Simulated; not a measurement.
# Superlattices: CdHgTe2 by DFT and G0W0

Wanted: a short ladder of methods on each member of a series (CdHgTe2; superlattices).

Calculated with an electronic-structure code; LDA, HSE06 and G0W0, plane waves, PAW.

The structure was built from a prototype and need not be the compound's stable phase.

In doubt: masses and optical values from hybrid runs of this build are listed as unsure, which bears on the screening that GW takes from such a start.

**1. The structure**

Symmetry: P-4m2, No. 115, tetragonal system. Conventional cell: a = 4.546 Å, b = 4.546 Å, c = 6.413 Å, α = 90.00°, β = 90.00°, γ = 90.00°. Cd has 4 Te at 2.78 Å nearest. Nearest to Te lie 2 Cd at 2.78 Å and 2 Hg at 2.79 Å. Hg has 4 Te at 2.79 Å nearest. It derives from CdTe. Farther neighbours and most contacts between anions are not listed.

The structure was relaxed with LDA. The runs that relaxed it are not among those shown. Spin-orbit coupling is left out unless a step names it. The default PAW set here is soft_2. Its files were made with PBE.

**2. CdHgTe2, (CdTe)1(HgTe)1 along [001]: LDA**

Levels along a band path, at the cheap level, show where the edges lie and whether the meshes to come will hold them.

This step: DFT, LDA, plane waves, PAW.

Input file input.yaml:

```yaml
crystal:
  lattice:
    - [4.545619575, 0.0, 0.0]
    - [0.0, 4.5460241666, 0.0]
    - [0.0, 0.0, 6.4133780486]
  atoms:
    - { symbol: Cd, position: [0.0, 0.0, 0.1246174723] }
    - { symbol: Te, position: [0.5, 0.0, 0.3731178734] }
    - { symbol: Hg, position: [0.5, 0.5, 0.6246131719] }
    - { symbol: Te, position: [0.0, 0.5, 0.8761716196] }
kpoints:
  mp_grid: { grid: [6, 6, 4] }
  band_path:
    path:
      - [[0.0, 0.0, 0.0], [0.5, 0.0, 0.0], [0.5, 0.5, 0.0], [0.0, 0.5, 0.0], [0.0, 0.0, 0.0], [0.0, 0.0, 0.5], [0.5, 0.0, 0.5], [0.5, 0.5, 0.5], [0.0, 0.5, 0.5], [0.0, 0.0, 0.5]]
      - [[0.5, 0.0, 0.0], [0.5, 0.0, 0.5]]
      - [[0.0, 0.5, 0.0], [0.0, 0.5, 0.5]]
      - [[0.5, 0.5, 0.0], [0.5, 0.5, 0.5]]
    npoints: 10
hamiltonian:
  xc: lda
scf:
  occupations: { method: fermi_dirac, width: 0.02 }
  n_extra_bands: 5
output:
  eigenvalues: true
  write_density: true
  write_potential: true
  elf: true
  volumetric_format: npy
```

Run with:

```
$ dft run input.yaml --threads 3 --pin off --max-ram 92160MiB --backend cuda --events-out ev --progress --plain --runs-dir out --devices 1 --max-vram 13GiB
```

Numbers of over 12 decimals in the logs are rounded to 6 here.

Log:

```text
scf.n_extra_bands = 5 over 36 filled bands (N_el = 72.0): the run solves 41 bands
GPUs: using 1 of 1 available (devices: 1).
Engine: dft, x86_64-unknown-linux-gnu
Pseudopotentials: kind: paw
Pseudopotential: Cd, paw, valence charge 20, recommended cutoff 420 eV (normal), Cd.paw
Pseudopotential: Te, paw, valence charge 16, recommended cutoff 420 eV (normal), Te.paw
Pseudopotential: Hg, paw, valence charge 20, recommended cutoff 420 eV (normal), Hg.paw
Functional definition: SPW92
  exchange = slater_x
  correlation = pw_c
device memory: the entry about to start is reckoned to put 3.6 GiB on a device that reports 29.2 GiB free (of which the cap on the GPU budget leaves the run 13.0 GiB)
GPU FFT provider: cuFFT
GPU libraries: cuBLAS 13.8.2, cuFFT 12.4.0, cuSOLVER 12.3.4
Crystal: 4 atoms, lattice volume = 132.529 Å³
Basis set: ecut = 420 eV, 2589 PW (Γ)
Bands: 41, of which v1, the nominal top of the filled ones, is band 36 counted from 1 (35 counted from 0)
Symmetry: 4 space group operations
Space group: Pmm2 (ITA 25), of the structure as read, at distance tolerance 5.1e-5 Å
k-points: 48 of 144 (time reversal used)
Non-local potential: Cd, projectors of the file, l = 0: 3, l = 1: 2, l = 2: 2, l = 3: 1
Non-local potential: Te, projectors of the file, l = 0: 2, l = 1: 2, l = 2: 2, l = 3: 2
Non-local potential: Hg, projectors of the file, l = 0: 3, l = 1: 2, l = 2: 2, l = 3: 1
PAW form: soft (Blöchl's): semilocal exchange-correlation on the pseudo side does not see the compensation charge
PAW frozen core: Cd, regenerated for the run's functional, and the local potential with it (the file was generated under x = pbe(κ = 0.804, μ = 0.219515), c = pbe(β = 0.066725))
PAW frozen core: Te, regenerated for the run's functional, and the local potential with it (the file was generated under x = pbe(κ = 0.804, μ = 0.219515), c = pbe(β = 0.066725))
PAW frozen core: Hg, regenerated for the run's functional, and the local potential with it (the file was generated under x = pbe(κ = 0.804, μ = 0.219515), c = pbe(β = 0.066725))
PAW one-centre angular grid: Cd, 590 points (default); XC on 64 Gauss nodes
PAW one-centre angular grid: Te, 590 points (default); XC on 64 Gauss nodes
PAW one-centre angular grid: Hg, 590 points (default); XC on 64 Gauss nodes
Initial density: superposition of atomic densities (neutral atoms: chi_scale 0, normalization atom), corrected by the library's trained network
Initial wavefunctions: pseudopotential atomic-orbital guess
GPU buffer pool allocated for 46080 grid points (all kernels)
GPU transforms: local potential and band sums: pruned to the plane-wave sphere, on 32×32×45
Functional: x = slater, c = lda
SCF iter   1: F=—  HF=-35295.683598 eV  |F-HF|=—  |Δ(HF+E_count)|=         —  Δρ=5.60e-3  dr2=2.88e-2  ethr=1.77e-3  ⟨swp⟩=7.8  Hψ=7798  notcnv=0
preconditioner: auto → Resta (q_TF=auto, 2.464 Å⁻¹)  ε∞=4.8  [insulator: Δε(μ)=0.701 eV  Ē_g=9.957 eV  σ=0.020 eV  W_gap=0.63  n_scr=36 (ndim 8)  ℏωp=19.4 eV  f_vac=0.181  D(μ)=0.46/eV (n_scr^D=0)  ε∞_Penn≈4.8]
SCF iter   2: F=—  HF=-35295.675143 eV  |F-HF|=—  |Δ(HF+E_count)|=   8.46e-3  Δρ=2.53e-3  dr2=6.49e-3  ethr=4.00e-5  ⟨swp⟩=2.3  Hψ=3452  notcnv=0  defer=24
SCF iter   3: F=—  HF=-35295.674723 eV  |F-HF|=—  |Δ(HF+E_count)|=   4.19e-4  Δρ=6.72e-4  dr2=6.35e-4  ethr=9.01e-6  ⟨swp⟩=2.7  Hψ=3317  notcnv=0  defer=24
SCF iter   4: F=—  HF=-35295.674664 eV  |F-HF|=—  |Δ(HF+E_count)|=   5.93e-5  Δρ=1.90e-4  dr2=7.78e-5  ethr=8.82e-7  ⟨swp⟩=2.1  Hψ=3307  notcnv=0  defer=24
SCF iter   5: F=—  HF=-35295.675598 eV  |F-HF|=—  |Δ(HF+E_count)|=   9.34e-4  Δρ=7.27e-5  dr2=1.02e-5  ethr=1.08e-7  ⟨swp⟩=2.0  Hψ=2781  notcnv=0  defer=24
SCF iter   6: F=—  HF=-35295.675603 eV  |F-HF|=—  |Δ(HF+E_count)|=   4.98e-6  Δρ=1.98e-5  dr2=5.12e-7  ethr=1.42e-8  ⟨swp⟩=2.0  Hψ=2755  notcnv=0  defer=24
SCF iter   7: F=-35295.675603 eV  HF=-35295.675603 eV  |F-HF|=1.61e-8  |Δ(HF+E_count)|=   1.36e-7  Δρ=6.14e-6  dr2=5.09e-8  ethr=1.39e-10  ⟨swp⟩=6.2  Hψ=5867  notcnv=0
SCF 1 converged in 7 iterations: F = -35295.675603 eV  dr2 = 5.09e-8
[...]
device memory: the entry about to start is reckoned to put 2.1 GiB on a device that reports 25.4 GiB free (of which the cap on the GPU budget leaves the run 13.0 GiB)
NSCF: frozen V_eff on 124 k-points
SCF converged after 7 iterations
Free energy (F): -35295.675603 eV
Harris-Foulkes:  -35295.675603 eV  (|F-HF|=1.61e-8)
Internal energy: -35295.675054 eV  (E = F + TS)
E sigma→0 (E₀):  -35295.675329 eV
Entropy (-TS):   -0.000549 eV (-0.137 meV/atom)
Fermi energy:    8.126463 eV
--- Per-component energies (eV) ---
  E_band       = -1563.917262
  E_kinetic    = 1473.631471
  E_local      = -10149.959202  (includes V_loc(G=0)·N_el)
  E_nonlocal   = -488.417386
  E_hartree    = 5024.017519
  E_xc         = -642.301900
  E_vxc        = -693.353404  (∫ρ·V_xc dr)
  E_paw        = -22622.705137  (= ΣΔE_a)
  E_vpaw       = -1753.850475  (= ΣTr[D̂ρ^β])
  E_aug_tail   = 0.000479  (compensation charges beyond the density's cutoff)
  E_ewald      = -7892.640883
  E_core_change = 2.699984  (= ΣΔE_core)
  E_smearing   = -0.000549  (= −TS)
  E_closure    = -0.000000  (closes the sum)
  Σ components = -35295.675603   (vs F -35295.675603, Δ=0.00e0)
--- Band table (eV; the first three rows and the last of 48) ---
  k-point 0: bands = [... 32 lower, 5.9270, 7.9583, 8.1028, 8.1159, 8.1164, 10.3228, 10.4692, 12.4538, ... 1 higher]
  k-point 1: bands = [... 32 lower, 6.1701, 6.5065, 7.6769, 7.6775, 9.5191, 10.3717, 10.7895, 11.7449, ... 1 higher]
  k-point 2: bands = [... 32 lower, 6.7086, 6.7093, 6.9725, 6.9732, 10.1892, 10.7731, 11.0528, 11.1216, ... 1 higher]
  k-point 47: bands = [... 32 lower, 5.4954, 5.5445, 5.5446, 5.6206, 11.4500, 12.1557, 12.6429, 12.6432, ... 1 higher]
```

Run time: 10 s. Hardware: 1 × NVIDIA H100 80GB HBM3 (shared by 6 runs) with 3 threads of AMD EPYC 7R13 (Zen 3), shared host; peak memory 1 GiB; 11 s of CPU time.

This step gave:

- filled bands: 36
- gap: 5.02e-4 eV
- valence top at: Γ
- conduction bottom at: Γ
- least direct gap: 5.02e-4 eV

At this level the bands touch or overlap.

Electronic bands along the path, in eV, zero at the top of the highest nominally filled band:

```csv
point,band 33,band 34,band 35,band 36,band 37,band 38,band 39,band 40
Γ,-2.19,-0.16,-0.01,0.00,0.00,2.21,2.35,4.34
halfway,-2.40,-1.82,-0.92,-0.23,1.59,2.53,4.02,4.30
X,-2.49,-2.39,-1.05,-0.88,2.28,2.82,4.84,4.90
halfway,-2.34,-2.25,-1.94,-1.84,2.42,3.17,3.30,3.34
S,-2.22,-2.17,-2.17,-2.12,1.77,2.34,2.34,2.60
halfway,-2.34,-2.25,-1.94,-1.84,2.42,3.17,3.30,3.34
Y,-2.49,-2.39,-1.05,-0.88,2.28,2.82,4.84,4.90
halfway,-2.40,-1.82,-0.92,-0.23,1.59,2.53,4.02,4.30
Γ,-2.19,-0.16,-0.01,0.00,0.00,2.21,2.35,4.34
halfway,-1.95,-1.61,-0.44,-0.44,1.40,2.26,2.67,3.63
Z,-1.41,-1.41,-1.14,-1.14,2.07,2.66,2.94,3.01
halfway,-1.32,-1.23,-1.21,-0.99,1.67,2.29,4.27,4.45
U,-1.04,-0.98,-0.86,-0.83,0.73,1.51,4.95,5.02
halfway,-2.39,-2.37,-1.50,-1.46,2.37,3.01,4.36,4.39
R,-2.62,-2.57,-2.57,-2.50,3.33,4.04,4.53,4.53
halfway,-2.39,-2.37,-1.50,-1.46,2.37,3.01,4.36,4.39
T,-1.04,-0.98,-0.86,-0.83,0.73,1.51,4.95,5.02
halfway,-1.32,-1.23,-1.21,-0.99,1.67,2.29,4.27,4.45
Z,-1.41,-1.41,-1.14,-1.14,2.07,2.66,2.94,3.01
jump to X,-2.49,-2.39,-1.05,-0.88,2.28,2.82,4.84,4.90
halfway,-1.72,-1.71,-1.05,-0.85,1.60,2.21,4.67,4.81
U,-1.04,-0.98,-0.86,-0.83,0.73,1.51,4.95,5.02
jump to Y,-2.49,-2.39,-1.05,-0.88,2.28,2.82,4.84,4.90
halfway,-1.72,-1.71,-1.05,-0.85,1.60,2.21,4.67,4.82
T,-1.04,-0.98,-0.86,-0.83,0.73,1.51,4.95,5.02
jump to S,-2.22,-2.17,-2.17,-2.12,1.77,2.34,2.34,2.60
```

**3. CdHgTe2, (CdTe)1(HgTe)1 along [001]: G0W0**

G0W0 replaces the xc potential by the self-energy, built once from these orbitals. Only a window of levels is corrected, while the sums run over the empty bands that the input names.

This step: G0W0 on HSE06, plane waves, PAW.

Input file input.yaml:

```yaml
crystal:
  lattice:
    - [4.545619575, 0.0, 0.0]
    - [0.0, 4.5460241666, 0.0]
    - [0.0, 0.0, 6.4133780486]
  atoms:
    - { symbol: Cd, position: [0.0, 0.0, 0.1246174723] }
    - { symbol: Te, position: [0.5, 0.0, 0.3731178734] }
    - { symbol: Hg, position: [0.5, 0.5, 0.6246131719] }
    - { symbol: Te, position: [0.0, 0.5, 0.8761716196] }
kpoints:
  mp_grid: { grid: [4, 4, 4] }
hamiltonian:
  xc: hse06
scf:
  occupations: { method: fixed }
gw:
  n_empty_bands: 199
  ecut_chi: 76
  qp_bands: [v2, c2]
  qp_kpoints: band_edges
  screening: { model: contour_deformation }
```

Log:

```text
GPUs: using 1 of 1 available (devices: 1).
[...]
davidson cushion auto → on  (no smearing: the cushion is to keep the highest requested band from converging to the state above it; pin scf.eigensolver.cushion to override)
[...]
GPU FFT provider: cuFFT
GPU libraries: cuBLAS 13.8.2, cuFFT 12.4.0, cuSOLVER 12.3.4
Crystal: 4 atoms, lattice volume = 132.529 Å³
Basis set: ecut = 420 eV, 2589 PW (Γ)
Bands: 44, of which v1, the nominal top of the filled ones, is band 36 counted from 1 (35 counted from 0)
Symmetry: 4 space group operations
[...]
k-points: 27 of 64 (time reversal used)
[...]
GPU buffer pool allocated for 46080 grid points (all kernels)
[...]
SCF iter   1: F=—  HF=-36028.847746 eV  |F-HF|=—  |Δ(HF+E_count)|=         —  Δρ=1.82e-3  dr2=4.90e-3  ethr=1.77e-3  ⟨swp⟩=8.6  Hψ=5342  notcnv=0
[...]
SCF iter   6: F=-36028.847502 eV  HF=-36028.847501 eV  |F-HF|=5.43e-7  |Δ(HF+E_count)|=   3.84e-6  Δρ=1.04e-5  dr2=9.73e-8  ethr=1.30e-10  ⟨swp⟩=3.2  Hψ=6183  notcnv=0
SCF 1 converged in 6 iterations: F = -36028.847502 eV  dr2 = 9.73e-8
[...]
GPU FFT provider: cuFFT
GPU libraries: cuBLAS 13.8.2, cuFFT 12.4.0, cuSOLVER 12.3.4
[...]
GPU buffer pool allocated for 46080 grid points (all kernels)
[...]
Exchange kernel: α = 0.2500, screened, ω = 0.2079 Å⁻¹, Wigner–Seitz truncation, v(0) = 1044.1344 eV·Å³, q-mesh 4×4×4, nearest image of the exchange supercell L = 18.18 Å, pair-density grid 24×24×30, without the augmentation charges, whose exchange is taken in its separable form by FFT convolution over the k-point mesh (sized by the pseudopotential files, 32×32×45 at the most), smooth part of the exact exchange by density-matrix convolution in up to 6.53 GiB of GPU memory as planned if the GPU has room (build and FFT work areas not counted)
Frozen-core exchange: fock
[...]
SCF 2 stopped early in 6 iterations: F = -36045.073945 eV  dr2 = 1.46e-5
[...]
hybrid outer 1: dexx = +1.864e-2 eV, tail = 1.78e-4 eV
GPU FFT provider: cuFFT
GPU libraries: cuBLAS 13.8.2, cuFFT 12.4.0, cuSOLVER 12.3.4
GPU buffer pool allocated for 46080 grid points (all kernels)
[...]
Frozen-core exchange: fock
[...]
SCF 3 converged in 3 iterations: F = -36045.074264 eV  dr2 = 3.49e-8
hybrid outer 2: dexx = +1.355e-6 eV, tail = 1.43e-7 eV, Δε = 5.85e-3 eV (about 2.59e-4 eV left of the loop's levels)
[...]
NSCF: frozen V_eff on 27 k-points
Exchange-term sweep: 0 of 27 (spin, k) points
Exchange-term sweep: 2 of 27 (spin, k) points
Exchange-term sweep: 3 of 27 (spin, k) points
[...]
Free energy (F): -36045.074264 eV
Frozen-core exchange: fock
[...]
Internal energy: -36045.074264 eV  (E = F + TS)
E sigma→0 (E₀):  -36045.074264 eV
Fermi energy:    7.984481 eV
[...]
--- Band table (eV; the first three rows and the last of 27) ---
  k-point 0: bands = [... 32 lower, 5.6422, 7.9833, 7.9839, 7.9845, 8.8518, 11.0526, 11.1404, 13.1864]
  k-point 1: bands = [... 32 lower, 5.9029, 6.5637, 7.5242, 7.5248, 10.1898, 11.1035, 11.5298, 12.4873]
  k-point 2: bands = [... 32 lower, 6.4730, 6.4738, 6.7817, 6.7825, 10.9049, 11.5745, 11.8300, 11.8891]
  k-point 26: bands = [... 32 lower, 5.1912, 5.2808, 5.2809, 5.2928, 12.3038, 13.0989, 13.3634, 13.3636]
  guard bands above this table: 4 of the run's 44 bands. The solve was not asked for them (output.publish_guard_bands: true or output.eigenvalues: true publishes all)
--- G₀W₀: contour deformation, 7 samples at zero and on the imaginary axis and 2 off it, 64 q-points, 199 empty bands' worth ---
  eigenvalues of the whole cell's RPA ε∞ on this k-mesh (on a slab, of 1 + 4πα/V) = 13.9047, 15.1935, 15.2006; static W/v taken at q = 0 is 0.066896
  bands read: the sum over 235 bands ends inside a degenerate multiplet in 1 slot, whose members it reads at an even weight; the widest, k=25: bands 235 to 236 (counted from 1) at 1/2 each
  gw.qp_kpoints: band_edges: 10 of 27 stored k-points solved, in 1 pass; an edge of the gap read off the rows below is read off those points alone
    valence top: of the k-points left out ik 7 came nearest to being solved in a further pass, in band 36 (counted from 1, as in the quasiparticle table): it holds the edge there only if its correction is more favourable than any solved in that band by at least 0.897 eV; those differ by 0.088 eV
    conduction bottom: of the k-points left out ik 19 came nearest to being solved in a further pass, in band 37 (counted from 1, as in the quasiparticle table): it holds the edge there only if its correction is more favourable than any solved in that band by at least 1.531 eV; those differ by 0.097 eV
    ik  band        ε_KS         Σx   Σc(E_QP)       V_xc       Z   E_QP_lin       E_QP  E_QP is
     0    35      7.9839   -18.3464     1.4609   -16.9484  0.7654     8.0466     8.0468  root
     0    36      7.9845   -18.3460     1.4609   -16.9480  0.7654     8.0472     8.0474  root
     0    37      8.8518   -10.5224    -3.2588   -13.9554  0.7855     9.0273     9.0260  root
     0    38     11.0526    -8.3263    -3.5308   -11.9262  0.7763    11.1219    11.1217  root
     1    35      7.5242   -17.7466     1.5451   -16.2313  0.7618     7.5539     7.5539  root
     1    36      7.5248   -17.7464     1.5451   -16.2311  0.7618     7.5546     7.5546  root
     1    37     10.1898   -11.2091    -3.1322   -14.5490  0.7742    10.3994    10.3975  root
     1    38     11.1035    -7.6620    -3.5074   -11.1927  0.7795    11.1268    11.1268  root
[...]
24    35      5.6700   -15.9135     1.9572   -13.9182  0.7397     5.6318     5.6319  root
    24    36      5.7422   -16.0457     1.9131   -14.1080  0.7405     5.7175     5.7175  root
    24    37     10.5306    -9.1290    -3.2912   -12.5329  0.7771    10.6437    10.6432  root
    24    38     11.1260    -6.3769    -3.3617    -9.6387  0.7873    11.0265    11.0261  root
```

It took 73 s on 1 × NVIDIA H100 80GB HBM3 (shared by 6 runs) with 3 threads; peak memory 2.2 GiB.

Numbers from this step:

| Quantity | Value |
| --- | --- |
| bands summed | 235 |
| RPA ε∞ on this mesh (eigenvalues) | 13.90, 15.19, 15.20 |
| plane waves in the screening matrix | 205 |
| q-points in the mesh | 64 |
| G0W0 gap on the mesh | 0.9787 eV |
| k of the valence top | 0, 0, 0 |
| k of the conduction bottom | 0, 0, 0 |
| starting gap on the mesh | 0.8673 eV |
| Z at the valence top | 0.7654 |
| Z at the conduction bottom | 0.7855 |
| least direct G0W0 gap on the computed points | 0.9787 eV |

The gap on the mesh goes from 0.87 eV to 0.98 eV, a correction of +0.11 eV. Between the two edge states, bare exchange in place of the xc potential would open the gap by 4.83 eV, and correlation takes back 4.72 eV.

**4. CdHgTe2, (CdTe)1(HgTe)1 along [001]: HSE06**

The screened hybrid is the usual rung above semilocal functionals: a quarter of exact exchange, cut off beyond a few ångström.

This step: DFT, HSE06, plane waves, PAW.

input.yaml, the sections that differ from step 3:

```yaml
scf:
  occupations: { method: fermi_dirac, width: 0.03 }
  n_extra_bands: 5
output:
  eigenvalues: true
# crystal, kpoints, hamiltonian: as in step 3
# gw: removed
```

Log:

```text
[...]
GPUs: using 1 of 1 available (devices: 1).
[...]
GPU FFT provider: cuFFT
GPU libraries: cuBLAS 13.8.2, cuFFT 12.4.0, cuSOLVER 12.3.4
Crystal: 4 atoms, lattice volume = 132.529 Å³
Basis set: ecut = 420 eV, 2589 PW (Γ)
Bands: 41, of which v1, the nominal top of the filled ones, is band 36 counted from 1 (35 counted from 0)
Symmetry: 4 space group operations
[...]
k-points: 27 of 64 (time reversal used)
[...]
GPU buffer pool allocated for 46080 grid points (all kernels)
[...]
SCF iter   1: F=—  HF=-36028.848700 eV  |F-HF|=—  |Δ(HF+E_count)|=         —  Δρ=1.85e-3  dr2=5.23e-3  ethr=1.77e-3  ⟨swp⟩=7.9  Hψ=4491  notcnv=0
[...]
SCF iter   9: F=-36028.848442 eV  HF=-36028.848442 eV  |F-HF|=1.53e-10  |Δ(HF+E_count)|=   2.84e-9  Δρ=3.01e-7  dr2=1.02e-10  ethr=2.61e-12  ⟨swp⟩=4.2  Hψ=2790  notcnv=0  defer=2
SCF 1 converged in 9 iterations: F = -36028.848442 eV  dr2 = 1.02e-10
[...]
hybrid outer 1: dexx = +2.099e-2 eV, tail = 1.76e-4 eV
GPU FFT provider: cuFFT
GPU libraries: cuBLAS 13.8.2, cuFFT 12.4.0, cuSOLVER 12.3.4
GPU buffer pool allocated for 46080 grid points (all kernels)
[...]
Frozen-core exchange: fock
[...]
SCF 3 converged in 3 iterations: F = -36045.074264 eV  dr2 = 4.51e-8
[...]
Free energy (F): -36045.074264 eV
Frozen-core exchange: fock
[...]
Internal energy: -36045.074264 eV  (E = F + TS)
E sigma→0 (E₀):  -36045.074264 eV
Entropy (-TS):   -0.000000 eV (-0.000 meV/atom)
Fermi energy:    8.434322 eV
[...]
--- Band table (eV; the first three rows and the last of 27) ---
  k-point 0: bands = [... 32 lower, 5.6421, 7.9832, 7.9839, 7.9845, 8.8518, 11.0526, 11.1404, 13.1864, ... 1 higher]
  k-point 1: bands = [... 32 lower, 5.9029, 6.5637, 7.5242, 7.5248, 10.1898, 11.1035, 11.5298, 12.4873, ... 1 higher]
  k-point 2: bands = [... 32 lower, 6.4730, 6.4737, 6.7817, 6.7824, 10.9049, 11.5745, 11.8300, 11.8891, ... 1 higher]
  k-point 26: bands = [... 32 lower, 5.1912, 5.2807, 5.2809, 5.2928, 12.3037, 13.0989, 13.3634, 13.3636, ... 1 higher]
```

It took 21 s on 1 × NVIDIA H100 80GB HBM3 (shared by 6 runs) with 3 threads; peak memory 1.6 GiB.

This step gave:

```
gap                     : 0.8673 eV
valence top at          : k = Γ
conduction bottom at    : k = Γ
least direct gap        : 0.8673 eV
exact-exchange fraction : 0.25
```

The gap stands +0.87 eV against LDA.

(Continued in part 2 of 3.)

[Paths, hosts, dates, memory and timing lines, banners, echoed tables and standing remarks are left out of the program output.]

[Logs are printed without paths, hosts, clocks, repeated set-up lines and the standing remarks that a program may print on its own settings, such as how far it seeks lower states.]

[Runs of the session that timed out or met a known fault of the program may be left out.]

[Cells called generated may have been cut or substituted from an entry of the Crystallography Open Database or the Materials Project.]

[Hosts, paths, dates, database ids (printed as entryN), source tags and the programs' standing remarks are cut or masked in the printed files.]
